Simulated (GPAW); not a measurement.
# Core-hole calculation of the Be K edge in Be (Beryllium, P6_3/mmc)

Aim: the near-edge shape at the Be K edge of Be (Beryllium, P6_3/mmc), and what the core hole does to it.

Method: X-ray absorption from dipole matrix elements to empty bands, plane-wave PAW revPBE, in GPAW 26.7.0.

**1. Starting point**

Symmetry: P6_3/mmc, No. 194, hexagonal system. The conventional cell has a = 2.285 Å, b = 2.285 Å, c = 3.584 Å, α = 90.00°, β = 90.00°, γ = 120.00°. Nearest to Be lie 12 Be at 2.23 to 2.29 Å.

**2. The field without a hole**

A plain self-consistent run shows whether there is a gap, which decides the set-up of the core-hole run.

scf.py

```python
import numpy as np
from ase import Atoms
from ase.parallel import parprint, paropen
from gpaw import GPAW, PW, FermiDirac, Mixer, MixerDif, setup_paths
from gpaw.test import gen
setup_paths.insert(0, '.')
gen('Be', name='nch1s', xcname='revPBE', corehole=(1, 0, 0), write_xml=True)
from gpaw.mpi import world
world.barrier()

atoms = Atoms('Be2',
    cell=[[2.2853, 0, 0],
     [-1.14265, 1.97912786, 0],
     [0, 0, 3.5842]],
    scaled_positions=[[0.66666667, 0.33333333, 0.75],
     [0.33333333, 0.66666667, 0.25]],
    pbc=True)
atoms.calc = calc = GPAW(legacy_gpaw=True, mode=PW(430), xc='revPBE', setups={0: 'nch1s'},
    kpts={'size': (12, 12, 7), 'gamma': True}, occupations=FermiDirac(0.05),
    charge=0, mixer=Mixer(0.1, 5, 50), maxiter=150,
    convergence={'density': 0.0001}, txt='scf.txt')
energy = atoms.get_potential_energy() + calc.get_reference_energy()
ef = calc.get_fermi_level()
out = dict(energy=energy, fermi=ef, forces=atoms.get_forces().tolist())
parprint(f'all-electron energy {energy:.4f} eV, Fermi level {ef:.4f} eV')
ev = np.array([[calc.get_eigenvalues(k, s) for k in range(len(calc.get_ibz_k_points()))] for s in range(calc.get_number_of_spins())])
out['homo'], out['lumo'], out['counts'] = ev[ev < ef].max(), ev[ev > ef].min(), sorted(set((ev < ef).sum((0, 2)).tolist()))
out['filled'] = (ev[:, 0] < ef).sum(1).tolist()
import json
with paropen('out.json', 'w') as f:
    json.dump(out, f)
```

The run is started by

```
> OMP_NUM_THREADS=1 mpirun -n 4 gpaw python scf.py
```

Numbers of over 12 decimals in the logs are rounded to 6 here.

The program printed:

```text
Input parameters:
  convergence: {density: 0.0001}
  kpts: {gamma: True,
         size: (12, 12, 7)}
  maxiter: 150
  mixer: {backend: pulay,
          beta: 0.1,
          method: separate,
          nmaxold: 5,
          weight: 50}
  mode: {ecut: 430.0,
         name: pw}
  occupations: {fixmagmom: False,
                name: fermi-dirac,
                width: 0.05}
  setups: {0: nch1s}
  xc: revPBE

Initialize ...

[... PAW data sets ...]

Reference energy: -798.246388  # eV

Spin-paired calculation

[... convergence settings ...]
Symmetries present (total): 2
  [... symmetry matrices ...]

1008 k-points: 12 x 12 x 7 Monkhorst-Pack grid + [1/24,1/24,0.000000]
277 k-points in the irreducible part of the Brillouin zone
       k-points in crystal coordinates                weights
   0:    -0.00000000   -0.00000000    0.00000000          1/1008
   1:    -0.00000000   -0.00000000    0.14285714          2/1008
   2:    -0.00000000   -0.00000000    0.28571429          2/1008
   3:    -0.00000000   -0.00000000    0.42857143          2/1008
   4:    -0.00000000    0.08333333   -0.42857143          2/1008
   5:    -0.00000000    0.08333333   -0.28571429          2/1008
   6:    -0.00000000    0.08333333   -0.14285714          2/1008
   7:    -0.00000000    0.08333333    0.00000000          2/1008
   8:    -0.00000000    0.08333333    0.14285714          2/1008
   9:    -0.00000000    0.08333333    0.28571429          2/1008
          ...
 276:     0.50000000    0.50000000    0.42857143          4/1008

Wave functions: Plane wave expansion
  Cutoff energy: 430.000 eV
  Number of coefficients (min, max): 313, 338
  Pulay-stress correction: 0.000000 eV/Ang^3 (de/decut=0.000000)
  Using FFTW library
  Wavefunction extrapolation:
    Improved wavefunction reuse through dual PAW basis

Occupation numbers: Fermi-Dirac:
  width: 0.0500  # eV

Eigensolver
   Davidson(niter=2)

Densities:
  Coarse grid: 12*12*18 grid
  Fine grid: 24*24*36 grid
  Total Charge: 0.000000

Density mixing:
  Method: separate
  Backend: pulay
  Linear mixing parameter: 0.1
  old densities: 5
  Width of damping distribution: 1.1
  Damping of long wavelength oscillations: 50

[... Hamiltonian set-up ...]
Number of atoms: 2
Number of atomic orbitals: 8
Number of bands in calculation: 7
Number of valence electrons: 4
Bands to converge: occupied

... initialized

Initializing position-dependent things.

Density initialized from atomic densities
Creating initial wave functions:
  7 bands from LCAO basis set

          Be

        Be

Atomic positions and initial magnetic moments

Positions:
   0 Be     1.142650    0.659709    2.688150    ( 0.0000,  0.0000,  0.0000)
   1 Be    -0.000000    1.319419    0.896050    ( 0.0000,  0.0000,  0.0000)

Unit cell:
           periodic     x           y           z      points  spacing
  1. axis:    yes    2.285300    0.000000    0.000000    12     0.1649
  2. axis:    yes   -1.142650    1.979128    0.000000    12     0.1649
  3. axis:    yes    0.000000    0.000000    3.584200    18     0.1991

  Lengths:   2.285300   2.285300   3.584200
  Angles:   90.000000  90.000000 120.000000

Effective grid spacing dv^(1/3) = 0.1842

iter:   1    -6.898250
iter:   2    -6.901021   -2.35  -1.32
iter:   3    -6.916615   -2.92  -1.36
iter:   4    -6.916677   -5.48  -2.12
iter:   5    -6.916747c  -5.86  -2.64
iter:   6    -6.916754c  -7.41c -3.17
iter:   7    -6.916757c  -6.97  -3.26
iter:   8    -6.916757c  -9.19c -4.48c

Converged after 8 iterations.

Dipole moment: (0.000600, -0.000346, -0.002300) |e|*Ang

Energy contributions relative to reference atoms: (reference = -798.246388)

Kinetic:         +5.572144
Potential:       -2.332917
External:        +0.000000
XC:             -10.100602
Entropy (-ST):   -0.000962
Local:           -0.054902
SIC:             +0.000000
--------------------------
Free energy:     -6.917238
Extrapolated:    -6.916757

Showing only first 2 kpts
 Kpt  Band  Eigenvalues  Occupancy
  0     0     -3.91120    2.00000
  0     1      3.03790    2.00000
  0     2      8.43777    0.00000
  0     3     23.14303    0.00000

  1     0     -3.73384    2.00000
  1     1      2.09386    2.00000
  1     2      9.79064    0.00000
  1     3     23.30407    0.00000

Fermi level: 7.78870

No gap
No difference between direct/indirect transitions

Forces in eV/Ang:
  0 Be    0.00000    0.00000   -0.00000
  1 Be    0.00000   -0.00000    0.00000
Scalar-relativistic atomic revPBE calculation for Be (Beryllium, Z=4)
Core hole in 1s state (1s occupation: 2.0)
300 radial gridpoints.
|------------------------------------------------|
|------------------------------------------------|
[... the atom generator's iteration count ...]

Energy contributions:
-------------------------
Kinetic:      +14.600955
XC:            -2.758124
Potential:    -26.510339
-------------------------
Total:        -14.667508

state      eigenvalue         ekin         rmax
-----------------------------------------------
1s^2.0 :    -3.908084     6.743683        0.266
2s^2.0 :    -0.206333     0.556794        2.051
2p^0.0 :    -0.073259     0.352509        2.313
-----------------------------------------------
(units: Bohr and Hartree)

Generating PAW setup
Kinetic energy of the core from tauc = 13.490244
Cutoffs:
rc(s)=1.500
rc(p)=1.500
rc(d)=1.500
rc(vbar)=1.350
rc(comp)=1.500
rc(nct)=1.500

Kinetic energy of the core states: 13.487367
Charge: 0.0
Core electrons: 2.0
Valence electrons: 2.0
Pseudo-core charge: 0.137330
Shape function alpha=4.444
Pseudo-electron charge 2.132417
state    eigenvalue         norm
--------------------------------
2s(2) :    -0.206333     0.997543
*s    :     0.793667
2p(0) :    -0.073259     0.990116
*p    :     0.926741
*d    :     0.000000
--------------------------------

Diagonalizing with gridspacing h=0.050

state   all-electron     PAW
-------------------------------
2s:      -0.206333    -0.206404
2p:      -0.073259    -0.073334
*d:                    0.036650
*f:                    0.069453
-------------------------------
all-electron energy -805.1631 eV, Fermi level 7.7887 eV
```

Wall time 4 s (4 MPI ranks of Arm Neoverse V2, shared host); peak memory 0.16 GiB.

The mesh shows no gap, so the system is treated as a metal and the core electron is put at the Fermi level (neutral cell).

**3. Spectrum without a core hole, Be atom 1**

Without a hole the spectrum is the empty density of states of the right symmetry on the absorber, weighted by matrix elements. It needs only the small cell and serves as the baseline. The data set with a hole of occupation 0 only carries the core orbital.

The absorber has 6 Be at 2.23 Å and 6 Be at 2.29 Å (anticuboctahedral, as in hcp, site symmetry -6m2).

xas.py

```python
import numpy as np
from ase import Atoms
from ase.parallel import parprint, paropen
from gpaw import GPAW, PW, FermiDirac, Mixer, MixerDif, setup_paths
from gpaw.test import gen
setup_paths.insert(0, '.')
gen('Be', name='nch1s', xcname='revPBE', corehole=(1, 0, 0), write_xml=True)
from gpaw.mpi import world
world.barrier()

atoms = Atoms('Be2',
    cell=[[2.2853, 0, 0],
     [-1.14265, 1.97912786, 0],
     [0, 0, 3.5842]],
    scaled_positions=[[0.66666667, 0.33333333, 0.75],
     [0.33333333, 0.66666667, 0.25]],
    pbc=True)
atoms.calc = calc = GPAW(legacy_gpaw=True, mode=PW(430), xc='revPBE', setups={0: 'nch1s'},
    kpts={'size': (17, 17, 10), 'gamma': True}, occupations=FermiDirac(0.1),
    charge=0, mixer=Mixer(0.1, 5, 50), maxiter=150,
    convergence={'density': 0.0001}, txt='scf.txt')
energy = atoms.get_potential_energy() + calc.get_reference_energy()
ef = calc.get_fermi_level()
out = dict(energy=energy, fermi=ef, forces=atoms.get_forces().tolist())
parprint(f'all-electron energy {energy:.4f} eV, Fermi level {ef:.4f} eV')
ev = np.array([[calc.get_eigenvalues(k, s) for k in range(len(calc.get_ibz_k_points()))] for s in range(calc.get_number_of_spins())])
out['homo'], out['lumo'], out['counts'] = ev[ev < ef].max(), ev[ev > ef].min(), sorted(set((ev < ef).sum((0, 2)).tolist()))
out['filled'] = (ev[:, 0] < ef).sum(1).tolist()

from ase.units import Ha
from gpaw.xas import dipole_matrix_elements
nb = int(calc.get_number_of_electrons() / 2) + 13
top = nb
nscf = calc.fixed_density(kpts={'size': (15, 15, 9), 'gamma': True},
    convergence={'eigenstates': 1.0}, txt='nscf.txt')
nscf.diagonalize_full_hamiltonian(nbands=nb)
cell = atoms.cell.array
ops = [cell.T @ U.T @ np.linalg.inv(cell.T) for U in nscf.wfs.kd.symmetry.op_scc]
E = np.arange(-25, 34, 0.1)
fwhm = np.interp(E, [4, 25], [0.9, 3.5])
Y, X, zero, highest = 0, 0, 1e9, 1e9
for spin in range(nscf.get_number_of_spins()):
    wfs = nscf.wfs
    A = dipole_matrix_elements(wfs.setups[0])
    eps = np.zeros((wfs.kd.nibzkpts, nb))
    d = np.zeros((3, A.shape[1], wfs.kd.nibzkpts, nb), complex)
    for kpt in wfs.kpt_u:
        if kpt.s == spin and 0 in kpt.P_ani:
            eps[kpt.k] = kpt.eps_n * Ha
            d[:, :, kpt.k] = (kpt.weight * wfs.nspins / 2) ** 0.5 * np.inner(A, kpt.P_ani[0])
    world.sum(eps)
    world.sum(d)
    T = np.einsum('amkn,bmkn->abkn', d, d.conj()).real
    T = sum(np.einsum('ai,ijkn,bj->abkn', R, T, R) for R in ops) / len(ops)
    empty = eps > ef
    zero, highest = min(zero, eps[empty].min()), min(highest, eps[:, top - 1].min())
    lines = [(eps, T, empty)] if spin == 0 else lines + [(eps, T, empty)]
for eps, T, empty in lines:
    f = np.einsum('aakn->akn', T).reshape(3, -1)
    x = eps.ravel() - zero
    w = np.interp(x, E, fwhm) / 2.35482
    g = np.exp(-0.5 * ((E[:, None] - x) / w) ** 2) / (w * (2 * np.pi) ** 0.5)
    Y = Y + (f * empty.ravel()) @ g.T
    X = X + (f * ~empty.ravel()) @ g.T
out.update(E=E.round(2).tolist(), xas=Y.tolist(), xes=X.tolist(), zero=zero, valid=highest - zero, nk=len(eps), nb=nb)
for i in range(0, len(E), 10):
    parprint(f'{E[i]:7.2f}', *(f'{v:10.3e}' for v in Y[:, i]))
import json
with paropen('out.json', 'w') as f:
    json.dump(out, f)
```

The run is started by

```
> OMP_NUM_THREADS=1 mpirun -n 4 gpaw python xas.py
```

The program printed:

```text
Input parameters:
  convergence: {density: 0.0001}
  kpts: {gamma: True,
         size: (17, 17, 10)}
  maxiter: 150
  mixer: {backend: pulay,
          beta: 0.1,
          method: separate,
          nmaxold: 5,
          weight: 50}
  mode: {ecut: 430.0,
         name: pw}
  occupations: {fixmagmom: False,
                name: fermi-dirac,
                width: 0.1}
  setups: {0: nch1s}
  xc: revPBE

[...]
*p    :     0.926741
*d    :     0.000000
--------------------------------

Diagonalizing with gridspacing h=0.050

state   all-electron     PAW
-------------------------------
2s:      -0.206333    -0.206404
2p:      -0.073259    -0.073334
*d:                    0.036650
*f:                    0.069453
-------------------------------
all-electron energy -805.1491 eV, Fermi level 7.3321 eV
[...]
32.00  5.675e-04  5.675e-04  5.760e-04
  33.00  5.432e-04  5.432e-04  5.334e-04
[key lines of the parts left out:]
Converged after 8 iterations.
Dipole moment: (0.000614, -0.000355, -0.002307) |e|*Ang
Free energy:     -6.905947
Fermi level: 7.33206
```

Run time: 21 s. Hardware: 4 MPI ranks; peak memory 0.27 GiB.

The Be K spectrum, Be atom 1, no core hole (energy from the lowest empty level; intensity scaled to a mean of 1 over the first 20 eV; polarised curves are means over the symmetry-equivalent atoms):

```csv
E (eV),isotropic,ε ⊥ c,ε ∥ c
-2.0,0.00,0.00,0.00
-1.0,0.00,0.00,0.00
0.0,0.13,0.13,0.13
1.0,0.35,0.39,0.27
2.0,0.73,0.62,0.96
3.0,0.52,0.49,0.58
4.0,0.58,0.56,0.61
5.0,0.56,0.58,0.51
6.0,0.75,0.76,0.73
7.0,0.86,0.91,0.76
8.0,0.81,0.86,0.72
9.0,0.97,1.02,0.88
10.0,1.00,1.10,0.80
11.0,0.99,1.12,0.74
12.0,0.98,1.08,0.77
13.0,1.17,1.24,1.04
14.0,1.66,1.61,1.76
15.0,2.08,1.87,2.51
16.0,2.07,1.86,2.49
17.0,1.61,1.56,1.71
18.0,1.11,1.15,1.04
19.0,0.75,0.75,0.73
20.0,0.53,0.48,0.62
21.0,0.50,0.44,0.62
22.0,0.57,0.54,0.63
23.0,0.60,0.61,0.58
24.0,0.55,0.59,0.47
25.0,0.47,0.52,0.35
26.0,0.42,0.48,0.30
27.0,0.43,0.48,0.33
```

Main maxima below 24 eV (height): 2.1 eV (0.74), 6.6 eV (0.91), 15.5 eV (2.15) and 22.8 eV (0.60). A K edge sees empty p states on the absorber.

The same matrix elements for filled bands give the Be K emission of Be atom 1 (ground-state approximation; energy from the lowest empty level, largest value 1):

```csv
E (eV),emission
-24.00,0.00
-23.25,0.00
-22.50,0.00
-21.75,0.00
-21.00,0.00
-20.25,0.00
-19.50,0.00
-18.75,0.00
-18.00,0.00
-17.25,0.00
-16.50,0.00
-15.75,0.00
-15.00,0.00
-14.25,0.00
-13.50,0.00
-12.75,0.00
-12.00,0.00
-11.25,0.01
-10.50,0.03
-9.75,0.08
-9.00,0.14
-8.25,0.20
-7.50,0.29
-6.75,0.37
-6.00,0.50
-5.25,0.66
-4.50,0.79
-3.75,0.89
-3.00,0.99
-2.25,0.88
-1.50,0.73
-0.75,0.40
0.00,0.08
0.75,0.00
1.50,0.00
2.25,0.00
3.00,0.00
```

Emission maxima: -2.8 eV (1.00).

**4. Supercell without a hole, the energy reference**

The photon energy needs a difference of total energies, so the cell and mesh of the coming hole run are first run without a hole.

Edit scf.py of step 2 so:

```diff
@@ -10,11 +10,41 @@
 
-atoms = Atoms('Be2',
-    cell=[[2.2853, 0, 0],
-     [-1.14265, 1.97912786, 0],
-     [0, 0, 3.5842]],
-    scaled_positions=[[0.66666667, 0.33333333, 0.75],
-     [0.33333333, 0.66666667, 0.25]],
+atoms = Atoms('Be32',
+    cell=[[-4.5706, 3.95825571, -3.5842],
+     [-4.5706, 3.95825571, 3.5842],
+     [4.5706, 3.95825571, 3.5842]],
+    scaled_positions=[[0.70833333, 0.25, 0.20833333],
+     [0.95833333, 0.375, 0.33333333],
+     [0.20833333, 0.5, 0.45833333],
+     [0.20833333, 0.75, 0.20833333],
+     [0.70833333, 0, 0.45833333],
+     [0.45833333, 0.625, 0.58333333],
+     [0.20833333, 0.25, 0.70833333],
+     [0.45833333, 0.875, 0.33333333],
+     [0.95833333, 0.125, 0.58333333],
+     [0.70833333, 0.75, 0.70833333],
+     [0.45833333, 0.375, 0.83333333],
+     [0.95833333, 0.875, 0.83333333],
+     [0.70833333, 0.5, 0.95833333],
+     [0.20833333, 0, 0.95833333],
+     [0.95833333, 0.625, 0.08333333],
+     [0.45833333, 0.125, 0.08333333],
+     [0.04166667, 0.125, 0.16666667],
+     [0.29166667, 0.25, 0.29166667],
+     [0.54166667, 0.375, 0.41666667],
+     [0.54166667, 0.625, 0.16666667],
+     [0.04166667, 0.875, 0.41666667],
+     [0.79166667, 0.5, 0.54166667],
+     [0.54166667, 0.125, 0.66666667],
+     [0.79166667, 0.75, 0.29166667],
+     [0.29166667, 0, 0.54166667],
+     [0.04166667, 0.625, 0.66666667],
+     [0.79166667, 0.25, 0.79166667],
+     [0.29166667, 0.75, 0.79166667],
+     [0.04166667, 0.375, 0.91666667],
+     [0.54166667, 0.875, 0.91666667],
+     [0.29166667, 0.5, 0.04166667],
+     [0.79166667, 0, 0.04166667]],
     pbc=True)
 atoms.calc = calc = GPAW(legacy_gpaw=True, mode=PW(430), xc='revPBE', setups={0: 'nch1s'},
-    kpts={'size': (12, 12, 7), 'gamma': True}, occupations=FermiDirac(0.05),
+    kpts={'size': (5, 5, 5), 'gamma': True}, occupations=FermiDirac(0.1),
     charge=0, mixer=Mixer(0.1, 5, 50), maxiter=150,
```

The run is started by

```
> OMP_NUM_THREADS=1 mpirun -n 4 gpaw python scf.py
```

The program printed:

```text
Input parameters:
  convergence: {density: 0.0001}
  kpts: {gamma: True,
         size: (5, 5, 5)}
  maxiter: 150
  mixer: {backend: pulay,
          beta: 0.1,
          method: separate,
          nmaxold: 5,
          weight: 50}
  mode: {ecut: 430.0,
         name: pw}
  occupations: {fixmagmom: False,
                name: fermi-dirac,
                width: 0.1}
  setups: {0: nch1s}
  xc: revPBE

Initialize ...

[...]
--------------------------------
2s(2) :    -0.206333     0.997543
*s    :     0.793667
2p(0) :    -0.073259     0.990116
*p    :     0.926741
*d    :     0.000000
--------------------------------

Diagonalizing with gridspacing h=0.050

state   all-electron     PAW
-------------------------------
2s:      -0.206333    -0.206404
2p:      -0.073259    -0.073334
*d:                    0.036650
*f:                    0.069453
-------------------------------
all-electron energy -12882.0357 eV, Fermi level 7.4213 eV
[key lines of the parts left out:]
Converged after 8 iterations.
Dipole moment: (0.002306, 0.003120, 0.005763) |e|*Ang
Free energy:   -110.130399
Fermi level: 7.42127
```

Elapsed: 62 s, on 4 MPI ranks; peak memory 0.47 GiB; 4.1 min of CPU time.

Reference energy: -12882.036 eV with the cores included.

[end of part 1 of 3]

[Banner, clock and machine lines of the logs are left out without a mark of their own.]

[Logs are printed without paths, hosts, clocks, repeated set-up lines and the standing remarks that a program may print on its own settings, such as how far it seeks lower states.]

[Hosts, paths, dates, database ids (printed as entryN), source tags and the programs' standing remarks are cut or masked in the printed files.]

[Lists of maxima count a maximum above −3 eV only where it reaches 4 % of the highest in the window and stands out from its surroundings by 2 % of it (1.5 % where it reaches 55 %); shoulders and weaker maxima are passed over, and of the rest the first, up to two pre-edge ones and the few strongest are named.]
